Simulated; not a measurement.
## ScAlB4 (built on the sites of a database entry of ScB2), mode at q = (0, -0.5, -0.5) of 127.1i cm⁻¹, pattern of space group no. 115: energy from the parent against largest atomic shift, fitted and tested on a withheld row

System: ScAlB4 (built on the sites of a database entry of ScB2), mode at q = (0, -0.5, -0.5) of 127.1i cm⁻¹, pattern of space group no. 115, 2 Sc, 2 Al and 8 B in the cell. Cell as run: a = 4.235, b = 4.235, c = 5.989 Å, angles 90.0, 90.0, 90.0°, 12 atoms. From the study “ScAlB4 (built on the sites of a database entry of ScB2): following an unstable mode”.

Method: DFT LDA, scalar-relativistic, plane waves, PAW. Settings shared by all rows: cutoff 420 eV, Methfessel-Paxton occupations, smearing width 0.2 eV. Each path keeps the symmetry of its pattern, so a lower phase may lie along a pattern not tried. The starting cell was built on a prototype and not taken from a measurement, so the phase need not exist.

Computed values, one withheld:

| largest atomic shift (Å) | energy from the parent (meV/atom) |
| --- | --- |
| 0 | 0.00 |
| 0.04 | -0.33 |
| 0.08 | -1.27 |
| 0.14 | ? |
| 0.22 | 0.84 |
| 0.32 | 20.96 |

**Question.** Fit the rows given and predict the energy from the parent at largest atomic shift = 0.14 Å.

**Law.** Measured from the parent, where it is zero, the energy is expanded in even powers of the amplitude, as for a mode whose two signs are alike. In symbols, E = c2 u² + c4 u⁴ + c6 u⁶, with energy from the parent in meV/atom.

**Fit.** Least squares on 4 rows gives c2 = -234.985, c4 = 6038.04 and c6 = -17034.7.

| largest atomic shift (Å) | computed | fit | computed − fit |
| --- | --- | --- | --- |
| 0.04 | -0.33 | -0.361 | 0.031 |
| 0.08 | -1.27 | -1.261 | -0.009 |
| 0.22 | 0.84 | 0.840 | 0.000 |
| 0.32 | 20.96 | 20.960 | 0.000 |

The quadratic term is negative, so the parent is unstable along this mode; the fit's minimum lies at u = 0.146 Å, 2.43 meV/atom down.

**Prediction.** At largest atomic shift = 0.14 Å the law predicts -2.414 meV/atom. The computed value is -2.43 meV/atom, 0.016 below the prediction. The row lies between fitted rows, so this is an interpolation.

Measured cost of this study's runs, whether or not they are used above (LDA, ScAlB4, cutoff 420 eV), all on 8 threads of Arm Neoverse N1, shared host:

| run | atoms | k-mesh | q-mesh | runs | wall time |
| --- | --- | --- | --- | --- | --- |
| SCF | 6 | 6×6×6 | – | 1 | 0.76 s |
| cell relaxation | 6 | 6×6×6 | – | 1 | 10 s |
| cell relaxation | 6 | 10×10×10 | – | 1 | 7.1 s |
| SCF | 6 | 10×10×10 | – | 1 | 1.5 s |
| cell relaxation | 6 | 12×12×12 | – | 1 | 9.9 s |
| DFPT phonons | 6 | 12×12×12 | – | 1 | 55 s |
| DFPT phonons | 6 | 12×12×12 | 4×4×4 | 1 | 20 min |
| SCF | 12 | 8×8×6 | – | 30 | 5.2 to 12 s each |
| cell relaxation | 12 | 8×8×6 | – | 3 | 5.6 to 9.4 min each |

[Hosts, paths, dates, database ids (printed as entryN), source tags and the programs' standing remarks are cut or masked in the printed files.]
